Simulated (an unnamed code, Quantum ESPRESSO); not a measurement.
# 1T-MnF2, 1 layer: response to a perpendicular field, part 2 of 6

How does 1T-MnF2, 1 layer respond to a gate-like field without added charge?

Quantum ESPRESSO 7.5; plane-wave DFT, RPBE, GBRV ultrasoft pseudopotentials made under PBE; geometry and cross-check by the unnamed code with PAW datasets.

So far: Set-up; Relaxation with the unnamed code.

### Step 3. Ground state: no field

The zero-field run is the reference. tefield and dipfield are on already, so that all runs share k-points and boundary.

Level of this step: plane-wave DFT, RPBE, GBRV ultrasoft pseudopotentials made under PBE (Quantum ESPRESSO 7.5). input_dft overrides the functional of the files.

Contents of f0.in:

```
&control
  prefix = 'f0'
  outdir = './out'
  pseudo_dir = './pseudo'
  calculation = 'scf'
  tprnfor = .true.
  tefield = .true.
  dipfield = .true.
/
&system
  ibrav = 0
  nat = 3
  ntyp = 2
  ecutwfc = 40
  ecutrho = 200
  input_dft = 'rpbe'
  occupations = 'smearing'
  smearing = 'fd'
  degauss = 0.004
  edir = 3
  emaxpos = 0.97
  eopreg = 0.04
  eamp = 0.0
  nspin = 2
  starting_magnetization(2) = 0.67
/
&electrons
  conv_thr = 1e-09
  mixing_beta = 0.4
  electron_maxstep = 120
  mixing_mode = 'plain'
/
ATOMIC_SPECIES
  F   18.9984  f_pbe_v1.4.uspp.F.UPF
  Mn  54.9380  mn_pbe_v1.5.uspp.F.UPF
CELL_PARAMETERS angstrom
  3.33998657526777 0.00000000000000 0.00000000000000
  -1.66999328763389 2.89251322248088 0.00000000000000
  0.00000000000000 0.00000000000000 19.27496372880000
ATOMIC_POSITIONS crystal
  F   0.666666666667 0.333333333333 0.450099526108
  Mn  -0.000000000000 0.000000000000 0.499999997183
  F   0.333333333333 0.666666666667 0.549900476709
K_POINTS automatic
  12 12 1 0 0 0
```

The run is started by

```console
$ OMP_NUM_THREADS=1 mpirun -n 4 pw.x -nk 4 -in f0.in > f0.out
```

The log of the run:

```text
Program PWSCF v.7.5 starts
[citation notice left out]

     Parallel version (MPI & OpenMP), running on       4 processor cores
     Number of MPI processes:                 4
     Threads/MPI process:                     1

     MPI processes distributed on     1 nodes
[...]
Current dimensions of program PWSCF are:
     Max number of different atomic species (ntypx) = 10
     Max number of k-points (npk) =  40000
     Max angular momentum in pseudopotentials (lmaxx) =  4
     Presently no symmetry can be used with electric field

     IMPORTANT: XC functional enforced from input :
     Exchange-correlation= RPBE
                           (   1   4  44   4   0   0   0)
     Any further DFT definition will be discarded
     Please, verify this is what you really want

     K-points division:     npool     =       4
     Subspace diagonalization in iterative solution of the eigenvalue problem:
     a serial algorithm will be used

     G-vector sticks info
     --------------------
     sticks:   dense  smooth     PW     G-vecs:    dense   smooth      PW
     Sum         559     439    151                60061    43053    8371

     Using Slab Decomposition

     bravais-lattice index     =            0
     lattice parameter (alat)  =       6.3117  a.u.
     unit-cell volume          =    1256.6382 (a.u.)^3
     number of atoms/cell      =            3
     number of atomic types    =            2
     number of electrons       =        29.00
     number of Kohn-Sham states=           19
     kinetic-energy cutoff     =      40.0000  Ry
     charge density cutoff     =     200.0000  Ry
     scf convergence threshold =      1.0E-09
     mixing beta               =       0.4000
     number of iterations used =            8  plain     mixing
     Exchange-correlation= RPBE
                           (   1   4  44   4   0   0   0)

     celldm(1)=   6.311660  celldm(2)=   0.000000  celldm(3)=   0.000000
     celldm(4)=   0.000000  celldm(5)=   0.000000  celldm(6)=   0.000000

     crystal axes: (cart. coord. in units of alat)
               a(1) = (   1.000000   0.000000   0.000000 )
               a(2) = (  -0.500000   0.866025   0.000000 )
               a(3) = (   0.000000   0.000000   5.770970 )

     reciprocal axes: (cart. coord. in units 2 pi/alat)
               b(1) = (  1.000000  0.577350 -0.000000 )
               b(2) = (  0.000000  1.154701  0.000000 )
               b(3) = (  0.000000 -0.000000  0.173281 )

     PseudoPot. # 1 for F  read from file:
     ./pseudo/f_pbe_v1.4.uspp.F.UPF
     Pseudo is Ultrasoft, Zval =  7.0
     Generated by new atomic code, or converted to UPF format
     Using radial grid of  799 points,  4 beta functions with:
                l(1) =   0
                l(2) =   0
                l(3) =   1
                l(4) =   1
     Q(r) pseudized with  8 coefficients,  rinner =    0.950   0.950   0.950

     PseudoPot. # 2 for Mn read from file:
     ./pseudo/mn_pbe_v1.5.uspp.F.UPF
     Pseudo is Ultrasoft + core correction, Zval = 15.0
     Generated by new atomic code, or converted to UPF format
     Using radial grid of  859 points,  6 beta functions with:
                l(1) =   0
                l(2) =   0
                l(3) =   1
                l(4) =   1
                l(5) =   2
                l(6) =   2
     Q(r) pseudized with  8 coefficients,  rinner =    0.950   0.950   0.950
                                                       0.950   0.950

     atomic species   valence    mass     pseudopotential
     F                 7.00    18.99840     F ( 1.00)
     Mn               15.00    54.93800     Mn( 1.00)

     Starting magnetic structure
     atomic species   magnetization
     F               0.000
     Mn              0.670

     No symmetry found

   Cartesian axes

     site n.     atom                  positions (alat units)
         1        F      tau(   1) = (   0.5000000   0.2886751   2.5975111  )
         2        Mn     tau(   2) = (   0.0000000   0.0000000   2.8854852  )
         3        F      tau(   3) = (  -0.0000000   0.5773503   3.1734594  )

     number of k points=    74  Fermi-Dirac smearing, width (Ry)=  0.0040
                       cart. coord. in units 2pi/alat
        k(    1) = (   0.0000000   0.0000000   0.0000000), wk =   0.0069444
        k(    2) = (   0.0000000   0.0962250   0.0000000), wk =   0.0138889
        k(    3) = (   0.0000000   0.1924501   0.0000000), wk =   0.0138889
        k(    4) = (   0.0000000   0.2886751   0.0000000), wk =   0.0138889
        k(    5) = (   0.0000000   0.3849002   0.0000000), wk =   0.0138889
        k(    6) = (   0.0000000   0.4811252   0.0000000), wk =   0.0138889
        k(    7) = (   0.0000000  -0.5773503   0.0000000), wk =   0.0069444
        k(    8) = (   0.0833333   0.0481125   0.0000000), wk =   0.0138889
        k(    9) = (   0.0833333   0.1443376   0.0000000), wk =   0.0138889
        k(   10) = (   0.0833333   0.2405626   0.0000000), wk =   0.0138889
[...]
k(   74) = (  -0.5000000  -0.8660254   0.0000000), wk =   0.0069444

     Dense  grid:    60061 G-vectors     FFT dimensions: (  30,  30, 180)

     Smooth grid:    43053 G-vectors     FFT dimensions: (  25,  25, 150)

     Check: negative core charge=   -0.000014
     Generating pointlists ...
     new r_m :   0.2661 (alat units)  1.6798 (a.u.) for type    1
     new r_m :   0.2661 (alat units)  1.6798 (a.u.) for type    2

     Initial potential from superposition of free atoms

     starting charge      28.4999, renormalised to      29.0000

     negative rho (up, down):  7.125E-04 2.221E-04

     Adding external electric field

     Computed dipole along edir(3) :
        Dipole                0.0000 Ry au,          0.0000 Debye
        Dipole field          0.0000 Ry au,

        Potential amp.       -0.0000 Ry
        Total length         34.9674 bohr

     Adding external electric field

     Computed dipole along edir(3) :
        Dipole                0.0000 Ry au,          0.0000 Debye
        Dipole field          0.0000 Ry au,

        Potential amp.       -0.0000 Ry
        Total length         34.9674 bohr

     Starting wfcs are   21 randomized atomic wfcs

     Self-consistent Calculation

     iteration #  1     ecut=    40.00 Ry     beta= 0.40
[...]
Dipole               -0.0000 Ry au,         -0.0000 Debye
[...]
total energy              =    -308.79962866 Ry
     estimated scf accuracy    <       0.00013978 Ry

     total magnetization       =     5.00 Bohr mag/cell
     absolute magnetization    =     5.00 Bohr mag/cell

     iteration #  6     ecut=    40.00 Ry     beta= 0.40
[...]
negative rho (up, down):  3.597E-04 1.193E-03

[...]
Dipole                0.0000 Ry au,          0.0000 Debye
[...]
Dipole                0.0000 Ry au,          0.0000 Debye
[...]
total energy              =    -308.79966214 Ry
     estimated scf accuracy    <       0.00002201 Ry

     total magnetization       =     5.00 Bohr mag/cell
     absolute magnetization    =     5.00 Bohr mag/cell

     iteration #  7     ecut=    40.00 Ry     beta= 0.40
[...]
negative rho (up, down):  3.638E-04 1.199E-03

[...]
Dipole               -0.0000 Ry au,         -0.0000 Debye
[...]
Dipole               -0.0000 Ry au,         -0.0000 Debye
[...]
total energy              =    -308.79966987 Ry
     estimated scf accuracy    <       0.00000412 Ry

     total magnetization       =     5.00 Bohr mag/cell
     absolute magnetization    =     5.00 Bohr mag/cell

     iteration #  8     ecut=    40.00 Ry     beta= 0.40
[...]
negative rho (up, down):  3.666E-04 1.205E-03

[...]
Dipole               -0.0000 Ry au,         -0.0000 Debye
[...]
Dipole               -0.0000 Ry au,         -0.0000 Debye
[...]
total energy              =    -308.79967151 Ry
     estimated scf accuracy    <       0.00000044 Ry

     total magnetization       =     5.00 Bohr mag/cell
     absolute magnetization    =     5.00 Bohr mag/cell

     iteration #  9     ecut=    40.00 Ry     beta= 0.40
[...]
negative rho (up, down):  3.684E-04 1.209E-03

[...]
Dipole                0.0000 Ry au,          0.0000 Debye
[...]
Dipole                0.0000 Ry au,          0.0000 Debye
[...]
total energy              =    -308.79967147 Ry
     estimated scf accuracy    <       0.00000027 Ry

     total magnetization       =     5.00 Bohr mag/cell
     absolute magnetization    =     5.00 Bohr mag/cell

     iteration # 10     ecut=    40.00 Ry     beta= 0.40
[...]
negative rho (up, down):  3.695E-04 1.211E-03

[...]
Dipole               -0.0000 Ry au,         -0.0000 Debye
[...]
Dipole               -0.0000 Ry au,         -0.0000 Debye
[...]
total energy              =    -308.79967156 Ry
     estimated scf accuracy    <       0.00000005 Ry

     total magnetization       =     5.00 Bohr mag/cell
     absolute magnetization    =     5.00 Bohr mag/cell

     iteration # 11     ecut=    40.00 Ry     beta= 0.40
[...]
negative rho (up, down):  3.702E-04 1.212E-03

[...]
Dipole               -0.0000 Ry au,         -0.0000 Debye
[...]
Dipole               -0.0000 Ry au,         -0.0000 Debye
[...]
total energy              =    -308.79967158 Ry
     estimated scf accuracy    <          3.4E-09 Ry

     total magnetization       =     5.00 Bohr mag/cell
     absolute magnetization    =     5.00 Bohr mag/cell

     iteration # 12     ecut=    40.00 Ry     beta= 0.40
[...]
negative rho (up, down):  3.706E-04 1.213E-03

[...]
Dipole               -0.0000 Ry au,         -0.0000 Debye
[...]
Dipole               -0.0000 Ry au,         -0.0000 Debye
[...]
total energy              =    -308.79967158 Ry
     estimated scf accuracy    <          1.4E-09 Ry

     total magnetization       =     5.00 Bohr mag/cell
     absolute magnetization    =     5.00 Bohr mag/cell

     iteration # 13     ecut=    40.00 Ry     beta= 0.40
[...]
negative rho (up, down):  3.713E-04 1.214E-03

[...]
Dipole               -0.0000 Ry au,         -0.0000 Debye
[...]
Dipole               -0.0000 Ry au,         -0.0000 Debye
[...]
Magnetic moment per site  (integrated on atomic sphere of radius R)
     atom   1 (R=0.266)  charge=  6.7893  magn=  0.0987
     atom   2 (R=0.266)  charge= 12.4497  magn=  4.2451
     atom   3 (R=0.266)  charge=  6.7893  magn=  0.0987

[...]
End of self-consistent calculation

     Number of k-points >= 100: set verbosity='high' to print the bands.

     the Fermi energy is    -1.8587 ev

!    total energy              =    -308.79967158 Ry
     estimated scf accuracy    <          1.4E-11 Ry
     smearing contrib. (-TS)   =      -0.00000000 Ry
     internal energy E=F+TS    =    -308.79967158 Ry

     The total energy is F=E-TS. E is the sum of the following terms:
     one-electron contribution =   -1536.35819489 Ry
     hartree contribution      =     770.72795433 Ry
     xc contribution           =     -45.79755705 Ry
     ewald contribution        =     502.62812603 Ry
     electric field correction =       0.00000000 Ry

     total magnetization       =     5.00 Bohr mag/cell
     absolute magnetization    =     5.00 Bohr mag/cell

     convergence has been achieved in  13 iterations

     negative rho (up, down):  3.713E-04 1.214E-03

     Forces acting on atoms (cartesian axes, Ry/au):

     atom    1 type  1   force =     0.00000000   -0.00000001   -0.00908182
     atom    2 type  2   force =    -0.00000000    0.00000001    0.00000009
     atom    3 type  1   force =     0.00000000    0.00000000    0.00908173

     Total force =     0.012844     Total SCF correction =     0.000007

[...]
=------------------------------------------------------------------------------=
   JOB DONE.
=------------------------------------------------------------------------------=
[...]
[key lines of the parts left out:]
Dipole field         -0.0000 Ry au,
```

Numbers from this step:

```
free energy             : -4201.4336 eV
Fermi energy            : -1.859 eV
magnetization           : 5 μB
absolute magnetization  : 5 μB
dipole along the normal : 0 e·Å
site moments            : 0.0987, 4.245, 0.0987 μB
```

The run needed 13 iterations to bring the estimated error under 1e-09 Ry; the largest force on any atom, held or free, is 0.23 eV/Å. The cell keeps a moment of 5.0 μB.

### Step 4. Potential by pp.x

plot_num = 11 writes the bare and Hartree potential. It leaves out exchange and correlation, which fade slowly, so it flattens close to the surface.

Contents of f0.pot.in:

```
&inputpp
  prefix = 'f0'
  outdir = './out'
  filplot = 'f0.pot.dat'
  plot_num = 11
/
```

The run is started by

```console
$ OMP_NUM_THREADS=1 mpirun -n 4 pp.x -in f0.pot.in > f0.pot.out
```

This step gave:

* slope of the potential above: 9.48e-6 eV/Å
* upper vacuum line continued to the top atoms, over the Fermi level: 4.467 eV
* slope of the potential below: 1.40e-7 eV/Å
* lower vacuum line continued to the bottom atoms, over the Fermi level: 4.467 eV
* vacuum level at the upper face over a Fermi level inside the gap: 4.467 eV
* vacuum level at the lower face over a Fermi level inside the gap: 4.467 eV

The vacuum is flat to 0.1 meV/Å, so its level is well defined. Inside the slab the curve depends on the local part of the pseudopotentials; only the vacuum level has a meaning of its own.

(Part 2 of 6 ends here.)

[Logs are printed without paths, hosts, clocks, repeated set-up lines and the standing remarks that a program may print on its own settings, such as how far it seeks lower states.]

[Hosts, paths, dates, database ids (printed as entryN), source tags and the programs' standing remarks are cut or masked in the printed files.]

[Maps of the electrostatic potential energy from the unnamed code leave out the sawtooth potential of an applied field or a dipole correction, so their vacuum need not be flat; planar profiles and work functions include it.]
